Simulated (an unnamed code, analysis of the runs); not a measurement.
# From contact to tunnelling in a linear Pd-S chain, part 2 of 2

How fast does the current decay across a gap in a linear Pd-S chain?

unnamed code; DFT PBE, plane waves, PAW; relaxation of a chain's period (the session's first sound run).

So far, conductance of the junction (G₀): step 4 (the open system, stretch of the bond -0.2 Å) 2.12; step 5 (stretch of the bond 0.3 Å) 1.98; step 7 (stretch of the bond 0.7 Å) 1.20.

**8. Transmission between the leads, stretch of the bond 1.2 Å**

The bond is now opened by 1.2 Å, the other bonds kept.

The cell differs from the one that the last finished run ended in (c 26.433 → 26.933 Å).

input.yaml

```yaml
crystal:
  lattice:
    - [7.5, 0.0, 0.0]
    - [0.0, 7.5, 0.0]
    - [0.0, 0.0, 26.9325840998]
  atoms:
    - { symbol: Pd, position: [0.5, 0.5, 0.0] }
    - { symbol: S, position: [0.5, 0.5, 0.079620359] }
    - { symbol: Pd, position: [0.5, 0.5, 0.159240718] }
    - { symbol: S, position: [0.5, 0.5, 0.238861076] }
    - { symbol: Pd, position: [0.5, 0.5, 0.318481435] }
    - { symbol: S, position: [0.5, 0.5, 0.398101794] }
    - { symbol: Pd, position: [0.5, 0.5, 0.522277847] }
    - { symbol: S, position: [0.5, 0.5, 0.601898206] }
    - { symbol: Pd, position: [0.5, 0.5, 0.681518565] }
    - { symbol: S, position: [0.5, 0.5, 0.761138924] }
    - { symbol: Pd, position: [0.5, 0.5, 0.840759282] }
    - { symbol: S, position: [0.5, 0.5, 0.920379641] }
kpoints:
  mp_grid: { grid: [1, 1, 5] }
scf:
  occupations: { method: fermi_dirac, width: 0.05 }
hamiltonian:
  xc: pbe
output:
  transmission:
    e_range: [-2, 2]
    de: 0.035
    kmesh: [1, 1]
    reduced_basis: true
    leads: [[10, 0]]
  dos: { projected: true, e_range: [-4, 3] }
  write_potential: true
  write_density: true
  volumetric_format: npy
```

Launch:

```
> dft run input.yaml --threads 4 --pin off --max-ram 8192MiB --backend cpu --events-out ev --progress --plain --runs-dir out
```

The job ended after 39 s (4 threads of Intel Xeon Platinum 8488C (Sapphire Rapids), shared host; peak memory 2.1 GiB).

The conductance is 0.350 G₀, with 2 channels a spin open in the lead. The conductance is 0.29 times that of the last run that gave one. The lead's Hamiltonian steps by 84.6 meV, which the program calls too much for a lead. The largest term of the program's error estimate is 8 %.

**9. Transmission between the leads, stretch of the bond 1.8 Å**

The bond is now opened by 1.8 Å, the other bonds kept.

The cell differs from the one that the last finished run ended in (c 26.933 → 27.533 Å).

input.yaml

```yaml
crystal:
  lattice:
    - [7.5, 0.0, 0.0]
    - [0.0, 7.5, 0.0]
    - [0.0, 0.0, 27.5325840998]
  atoms:
    - { symbol: Pd, position: [0.5, 0.5, 0.0] }
    - { symbol: S, position: [0.5, 0.5, 0.077885243] }
    - { symbol: Pd, position: [0.5, 0.5, 0.155770486] }
    - { symbol: S, position: [0.5, 0.5, 0.23365573] }
    - { symbol: Pd, position: [0.5, 0.5, 0.311540973] }
    - { symbol: S, position: [0.5, 0.5, 0.389426216] }
    - { symbol: Pd, position: [0.5, 0.5, 0.532688541] }
    - { symbol: S, position: [0.5, 0.5, 0.610573784] }
    - { symbol: Pd, position: [0.5, 0.5, 0.688459027] }
    - { symbol: S, position: [0.5, 0.5, 0.76634427] }
    - { symbol: Pd, position: [0.5, 0.5, 0.844229514] }
    - { symbol: S, position: [0.5, 0.5, 0.922114757] }
kpoints:
  mp_grid: { grid: [1, 1, 5] }
scf:
  occupations: { method: fermi_dirac, width: 0.05 }
hamiltonian:
  xc: pbe
output:
  transmission:
    e_range: [-2, 2]
    de: 0.035
    kmesh: [1, 1]
    reduced_basis: true
    leads: [[10, 0]]
  dos: { projected: true, e_range: [-4, 3] }
  write_potential: true
  write_density: true
  volumetric_format: npy
  elf: true
```

The job ended after 41 s (4 threads; peak memory 2.1 GiB).

The conductance is 0.0613 G₀, with 2 channels a spin open in the lead. The conductance is 0.18 times that of the last run that gave one. The lead's Hamiltonian steps by 84.3 meV, which the program calls too much for a lead.

**10. Conductance and thermopower from T(E)**

This step: Landauer integrals over the computed T(E), interpolated linearly between its energies (analysis of the runs above).

Numbers from this step:

| Quantity | Value |
| --- | --- |
| conductance at 300 K, interpolated from T(E) | 0.06124 G₀ |
| thermopower at 300 K | 0.9616 μV/K |
| Lorenz number over L0 | 0.9764 |

T(E) held rigid; rough near sharp steps of T(E). The conductance at 300 K by shift of the leads' level:

```csv
shift of the leads' level (eV),conductance at 300 K (G₀)
-1.65,0.0278
-1.60,0.0305
-1.50,0.0340
-1.45,0.0353
-1.35,0.0371
-1.30,0.0376
-1.20,0.0379
-1.15,0.0378
-1.05,0.0371
-1.00,0.0367
-0.90,0.0359
-0.85,0.0357
-0.75,0.0361
-0.70,0.0368
-0.60,0.0396
-0.55,0.0418
-0.45,0.0479
-0.40,0.0514
-0.30,0.0571
-0.25,0.0578
-0.15,0.0584
-0.10,0.0600
0.00,0.0612
0.05,0.0603
0.15,0.0556
0.20,0.0523
0.30,0.0449
0.35,0.0411
0.45,0.0344
0.50,0.0316
0.60,0.0269
0.65,0.0251
0.75,0.0223
0.80,0.0213
0.90,0.0182
0.95,0.0139
1.05,0.00171
1.10,2.9e-4
```

T(E) held rigid; rough near sharp steps of T(E). Thermopower at 300 K against shift of the leads' level:

```csv
shift of the leads' level (eV),thermopower at 300 K (μV/K)
-1.65,-19.5
-1.60,-11.4
-1.50,-6.08
-1.45,-4.72
-1.35,-2.53
-1.30,-1.56
-1.20,0.132
-1.15,0.805
-1.05,1.65
-1.00,1.74
-0.90,1.08
-0.85,0.293
-0.75,-2.16
-0.70,-3.73
-0.60,-7.15
-0.55,-8.72
-0.45,-10.4
-0.40,-9.80
-0.30,-3.98
-0.25,-0.424
-0.15,-3.28
-0.10,-3.33
0.00,0.962
0.05,3.47
0.15,8.00
0.20,9.80
0.30,12.2
0.35,12.9
0.45,12.9
0.50,12.5
0.60,10.8
0.65,9.66
0.75,7.65
0.80,7.85
0.90,24.0
0.95,59.6
1.05,262
1.10,415
```

The two levels move by half the bias each and T(E) is held rigid. Table of current from the zero-bias T(E) by bias:

```csv
bias (V),current from the zero-bias T(E) (μA)
0.000,0
0.100,0.473
0.200,0.938
0.300,1.39
0.400,1.82
0.500,2.24
0.600,2.65
0.700,3.03
0.800,3.39
0.900,3.72
1.000,4.03
1.100,4.31
1.200,4.58
1.300,4.83
1.400,5.07
1.500,5.30
1.600,5.52
1.700,5.74
1.800,5.95
1.900,6.15
2.000,6.34
```

The thermopower is 0.962 μV/K. The Lorenz ratio is 0.98, where the Wiedemann-Franz law gives 1. Moving the level by up to 0.1 eV either way gives -3.3 to 5.9 μV/K.

**11. The open system, stretch of the bond 2.5 Å**

This step: DFT PBE, plane waves, PAW; transmission of a junction in a chain (unnamed code).

The bond is now opened by 2.5 Å, the other bonds kept.

The cell differs from the one that the last finished run ended in (c 27.533 → 28.233 Å).

input.yaml

```yaml
crystal:
  lattice:
    - [7.5, 0.0, 0.0]
    - [0.0, 7.5, 0.0]
    - [0.0, 0.0, 28.2325840998]
  atoms:
    - { symbol: Pd, position: [0.5, 0.5, 0.0] }
    - { symbol: S, position: [0.5, 0.5, 0.075954153] }
    - { symbol: Pd, position: [0.5, 0.5, 0.151908306] }
    - { symbol: S, position: [0.5, 0.5, 0.227862459] }
    - { symbol: Pd, position: [0.5, 0.5, 0.303816611] }
    - { symbol: S, position: [0.5, 0.5, 0.379770764] }
    - { symbol: Pd, position: [0.5, 0.5, 0.544275083] }
    - { symbol: S, position: [0.5, 0.5, 0.620229236] }
    - { symbol: Pd, position: [0.5, 0.5, 0.696183389] }
    - { symbol: S, position: [0.5, 0.5, 0.772137541] }
    - { symbol: Pd, position: [0.5, 0.5, 0.848091694] }
    - { symbol: S, position: [0.5, 0.5, 0.924045847] }
kpoints:
  mp_grid: { grid: [1, 1, 5] }
scf:
  occupations: { method: fermi_dirac, width: 0.05 }
hamiltonian:
  xc: pbe
output:
  transmission:
    e_range: [-2, 2]
    de: 0.035
    kmesh: [1, 1]
    reduced_basis: true
    leads: [[10, 0]]
  dos: { projected: true, e_range: [-4, 3] }
  write_potential: true
  write_density: true
  volumetric_format: npy
```

Elapsed: 35 s, on 4 threads; peak memory 2.1 GiB.

The conductance is 0.00725 G₀, with 2 channels a spin open in the lead. The conductance is 0.12 times that of the last run that gave one. The lead's Hamiltonian steps by 85.9 meV, which the program calls too much for a lead. The largest term of the program's error estimate is 11 %.

**12. Transmission between the leads, stretch of the bond 3.3 Å**

The bond is now opened by 3.3 Å, the other bonds kept.

The cell differs from the one that the last finished run ended in (c 28.233 → 29.033 Å).

input.yaml, the sections that differ from step 11:

```yaml
crystal:
  lattice:
    - [7.5, 0.0, 0.0]
    - [0.0, 7.5, 0.0]
    - [0.0, 0.0, 29.0325840998]
  atoms:
    - { symbol: Pd, position: [0.5, 0.5, 0.0] }
    - { symbol: S, position: [0.5, 0.5, 0.073861217] }
    - { symbol: Pd, position: [0.5, 0.5, 0.147722435] }
    - { symbol: S, position: [0.5, 0.5, 0.221583652] }
    - { symbol: Pd, position: [0.5, 0.5, 0.29544487] }
    - { symbol: S, position: [0.5, 0.5, 0.369306087] }
    - { symbol: Pd, position: [0.5, 0.5, 0.556832695] }
    - { symbol: S, position: [0.5, 0.5, 0.630693913] }
    - { symbol: Pd, position: [0.5, 0.5, 0.70455513] }
    - { symbol: S, position: [0.5, 0.5, 0.778416348] }
    - { symbol: Pd, position: [0.5, 0.5, 0.852277565] }
    - { symbol: S, position: [0.5, 0.5, 0.926138783] }
# kpoints, scf, hamiltonian, output: as in step 11
```

It took 40 s on 4 threads; peak memory 2.2 GiB.

The conductance is 7.0e-4 G₀, with 2 channels a spin open in the lead. The conductance is 0.096 times that of the last run that gave one. The lead's Hamiltonian steps by 86.5 meV, which the program calls too much for a lead. The largest term of the program's error estimate is 50 %.

**13. Transmission, stretch of the bond 4.2 Å**

The bond is now opened by 4.2 Å, the other bonds kept.

The cell differs from the one that the last finished run ended in (c 29.033 → 29.933 Å).

input.yaml, the sections that differ from step 12:

```yaml
crystal:
  lattice:
    - [7.5, 0.0, 0.0]
    - [0.0, 7.5, 0.0]
    - [0.0, 0.0, 29.9325840998]
  atoms:
    - { symbol: Pd, position: [0.5, 0.5, 0.0] }
    - { symbol: S, position: [0.5, 0.5, 0.07164039] }
    - { symbol: Pd, position: [0.5, 0.5, 0.143280781] }
    - { symbol: S, position: [0.5, 0.5, 0.214921171] }
    - { symbol: Pd, position: [0.5, 0.5, 0.286561561] }
    - { symbol: S, position: [0.5, 0.5, 0.358201952] }
    - { symbol: Pd, position: [0.5, 0.5, 0.570157658] }
    - { symbol: S, position: [0.5, 0.5, 0.641798048] }
    - { symbol: Pd, position: [0.5, 0.5, 0.713438439] }
    - { symbol: S, position: [0.5, 0.5, 0.785078829] }
    - { symbol: Pd, position: [0.5, 0.5, 0.856719219] }
    - { symbol: S, position: [0.5, 0.5, 0.92835961] }
# kpoints, scf, hamiltonian, output: as in step 12
```

Wall time 43 s (4 threads); peak memory 2.3 GiB.

The conductance is 4.9e-5 G₀, with 2 channels a spin open in the lead. The conductance is 0.071 times that of the last run that gave one. The lead's Hamiltonian steps by 87.0 meV, which the program calls too much for a lead. The largest term of the program's error estimate is 125 %.

**14. Comparing the runs**

Times are for 4 threads of Intel Xeon Platinum 8488C (Sapphire Rapids), shared host. The series side by side:

```csv
no.,stretch of the bond (Å),conductance at 300 K (G₀),time,memory (GiB)
1,-0.2,2.119,34 s,2.0
2,0.3,1.977,28 s,2.0
3,0.7,1.201,33 s,2.0
4,1.2,0.3497,39 s,2.1
5,1.8,0.06129,41 s,2.1
6,2.5,0.007250,35 s,2.1
7,3.3,6.96e-4,40 s,2.2
8,4.2,4.94e-5,43 s,2.3
```

The runs together. Transmission against energy, zero at the Fermi level:

```csv
energy (eV),-0.2,0.3,1.2,1.8,3.3,4.2
-2.000,0,0,0,0,0,0
-1.790,0,0,0,0,0,0
-1.615,2.33,1.56,0.163,0.0302,3.7e-4,2.6e-5
-1.405,2.72,2.26,0.220,0.0363,4.2e-4,2.9e-5
-1.195,2.73,2.37,0.231,0.0380,4.1e-4,2.8e-5
-0.985,2.71,2.41,0.229,0.0365,3.5e-4,2.3e-5
-0.810,2.69,2.43,0.235,0.0356,3.0e-4,1.8e-5
-0.600,2.66,2.47,0.279,0.0394,2.9e-4,1.6e-5
-0.390,2.63,2.52,0.379,0.0523,4.1e-4,4.6e-5
-0.215,2.69,2.62,0.479,0.0571,0.00317,5.4e-4
-0.075,2.85,2.80,0.354,0.0611,6.5e-4,4.3e-5
-0.005,1.96,1.85,0.350,0.0618,6.8e-4,4.6e-5
0.205,1.95,1.83,0.296,0.0521,6.1e-4,4.3e-5
0.415,1.92,1.75,0.223,0.0365,4.6e-4,3.4e-5
0.590,1.88,1.65,0.173,0.0271,3.6e-4,2.8e-5
0.800,1.80,1.49,0.120,0.0213,3.1e-4,2.4e-5
1.010,1.53,1.13,0.0310,0.00112,1.9e-5,1.9e-6
1.185,0,0,0,0,0,0
1.395,0,0,0,0,0,0
1.605,0,0,0,0,0,0
1.815,0,0,0,0,0,0
```

**15. The trend**

This step: exponential fit of the tunnelling conductance (analysis of the runs above).

A straight line through the logarithm tests for exponential decay.

Table of conductance of the junction by stretch of one bond:

```csv
stretch of one bond (Å),conductance of the junction (G₀)
1.800,0.0613
2.500,0.00725
3.300,7.0e-4
4.200,4.9e-5
```

Least-squares line through the logarithm of the conductance of the junction (ln values against stretch of one bond). The fit:

```csv
slope,intercept,r.m.s. residual,points
-2.963,2.515,0.02297,4
```

By hand, from the two widest gaps: β = ln(7.0e-4 / 4.9e-5) / 0.9 Å = 2.94 per Å. With G ∝ exp(−2κd), κ = 1.469 Å⁻¹, and a flat barrier of ħ²κ²/2m = 3.81 eV·Å² × κ² = 8.23 eV would give it.

**16. A repeat with changed settings**

This step: DFT revPBE, plane waves, PAW; transmission of a junction in a chain; changed: hamiltonian.xc = "revpbe", scf.eigensolver.kind = "davidson", scf.n_extra_bands = 16 (unnamed code).

The atoms of the transmission run (1.2 Å) are kept and the input is varied, to see whether the result depends on it.

input.yaml, the sections that differ from step 13:

```yaml
crystal:
  lattice:
    - [7.5, 0.0, 0.0]
    - [0.0, 7.5, 0.0]
    - [0.0, 0.0, 26.9325840998]
  atoms:
    - { symbol: Pd, position: [0.5, 0.5, 0.0] }
    - { symbol: S, position: [0.5, 0.5, 0.079620359] }
    - { symbol: Pd, position: [0.5, 0.5, 0.159240718] }
    - { symbol: S, position: [0.5, 0.5, 0.238861076] }
    - { symbol: Pd, position: [0.5, 0.5, 0.318481435] }
    - { symbol: S, position: [0.5, 0.5, 0.398101794] }
    - { symbol: Pd, position: [0.5, 0.5, 0.522277847] }
    - { symbol: S, position: [0.5, 0.5, 0.601898206] }
    - { symbol: Pd, position: [0.5, 0.5, 0.681518565] }
    - { symbol: S, position: [0.5, 0.5, 0.761138924] }
    - { symbol: Pd, position: [0.5, 0.5, 0.840759282] }
    - { symbol: S, position: [0.5, 0.5, 0.920379641] }
scf:
  occupations: { method: fermi_dirac, width: 0.05 }
  eigensolver: { kind: davidson }
  n_extra_bands: 16
hamiltonian:
  xc: revpbe
# kpoints, output: as in step 13
```

Elapsed: 42 s, on 4 threads; peak memory 2.3 GiB; 2.5 min of CPU time.

Numbers from this step:

* energy at zero smearing: -47289.3630 eV
* transmission at the energy nearest the Fermi level, one spin: 0.3368
* step of the lead's Hamiltonian: 84.9 meV
* conductance of the lead as this run defines it: 2.050 G₀
* conductance of the junction: 0.3370 G₀

The transmission, one spin by energy, zero at the Fermi level:

```csv
energy (eV),"transmission, one spin"
-2.000,0
-1.895,0
-1.790,0
-1.685,0.129
-1.615,0.163
-1.510,0.197
-1.405,0.214
-1.300,0.222
-1.195,0.224
-1.090,0.223
-0.985,0.223
-0.915,0.223
-0.810,0.229
-0.705,0.244
-0.600,0.272
-0.495,0.315
-0.390,0.371
-0.285,0.428
-0.215,0.475
-0.180,0.475
-0.110,0.387
-0.005,0.337
0.100,0.317
0.205,0.285
0.310,0.250
0.415,0.216
0.485,0.196
0.590,0.168
0.695,0.142
0.800,0.115
0.905,0.0788
1.010,0.0221
1.115,0
1.185,0
1.290,0
1.395,0
1.500,0
1.605,0
1.710,0
1.815,0
1.885,0
```

It took 42 s against 39 s for the run it varies, and the conductance is 0.337 G₀ against 0.350 G₀.

The two runs compared:

```csv
quantity,this run,the run it varies,difference
"transmission at the energy nearest the Fermi level, one spin",0.33680,0.35046,-0.0137
conductance of the lead as this run defines it (G₀),2.0499,2.0384,0.0115
conductance of the junction (G₀),0.33700,0.34969,-0.0127
```

**17. The same system on other settings**

This step: DFT PBE, plane waves, PAW; transmission of a junction in a chain; changed: kpoints.mp_grid.grid = [1, 1, 4] (unnamed code).

Edit input.yaml of step 16 so:

```diff
@@ -19,9 +19,7 @@
 kpoints:
-  mp_grid: { grid: [1, 1, 5] }
+  mp_grid: { grid: [1, 1, 4] }
 scf:
   occupations: { method: fermi_dirac, width: 0.05 }
-  eigensolver: { kind: davidson }
-  n_extra_bands: 16
 hamiltonian:
-  xc: revpbe
+  xc: pbe
 output:
```

Elapsed: 37 s, on 4 threads; peak memory 1.9 GiB; 2.2 min of CPU time.

Residual by cycle:

cycle, log10 residual and a bar from the least value:
```
        1        0.8 ###########################
        2        1.7 ##############################
        3        0.5 ##########################
        5       -1.4 ####################
        6       -2.1 ##################
        7       -2.7 ################
        8       -3.4 #############
        9       -4.0 ###########
       10       -4.5 ##########
       12       -5.9 #####
       13       -6.8 ##
       14       -7.5
```

The run finished with changed settings (kpoints.mp_grid.grid = [1, 1, 4]); it serves as a test.

**18. What came out**

| Item | Value |
| --- | --- |
| conductance, bond stretched by -0.2 Å | 2.12 G₀ |
| conductance, bond stretched by 0.3 Å | 1.98 G₀ |
| conductance, bond stretched by 0.7 Å | 1.20 G₀ |
| conductance, bond stretched by 1.2 Å | 0.350 G₀ |
| conductance, bond stretched by 1.8 Å | 0.0613 G₀ |
| conductance, bond stretched by 2.5 Å | 0.00725 G₀ |
| conductance, bond stretched by 3.3 Å | 7.0e-4 G₀ |
| conductance, bond stretched by 4.2 Å | 4.9e-5 G₀ |
| mean slope of −ln G over the 4 widest gaps | 2.96 per Å, one decade in 0.78 Å |

**Reading.** The conductance falls from 2.12 G₀ to 4.9e-5 G₀ as the bond goes from -0.2 to 4.2 Å of stretch. If the last points tunnel through a flat barrier, the slope of 2.96 per Å, fitted over the 4 widest gaps, answers to an apparent barrier of 8.4 eV; this is no work function, since the chain's confinement and orbital character enter. The other bonds were kept at the relaxed length, so the jump to contact of a real chain is absent. Transport is coherent and elastic here: the atoms are frozen, so scattering by vibrations plays no part. In 9 runs the program finds the step of the lead's Hamiltonian too large, so longer leads may change the transmission. One term of the program's error estimate for a conductance, of a junction or of the perfect wire, reaches 125 % in this session. A junction with open d shells ran without spin, and none was tried there; atoms at the junction may want a moment. Conductances of a perfect chain off the multiples of half a G0 come from band edges within the thermal window; the square box also splits pairs of bands that an isolated chain keeps degenerate, which moves such edges.

[Logs are printed without paths, hosts, clocks, repeated set-up lines and the standing remarks that a program may print on its own settings, such as how far it seeks lower states.]

[Hosts, paths, dates, database ids (printed as entryN), source tags and the programs' standing remarks are cut or masked in the printed files.]
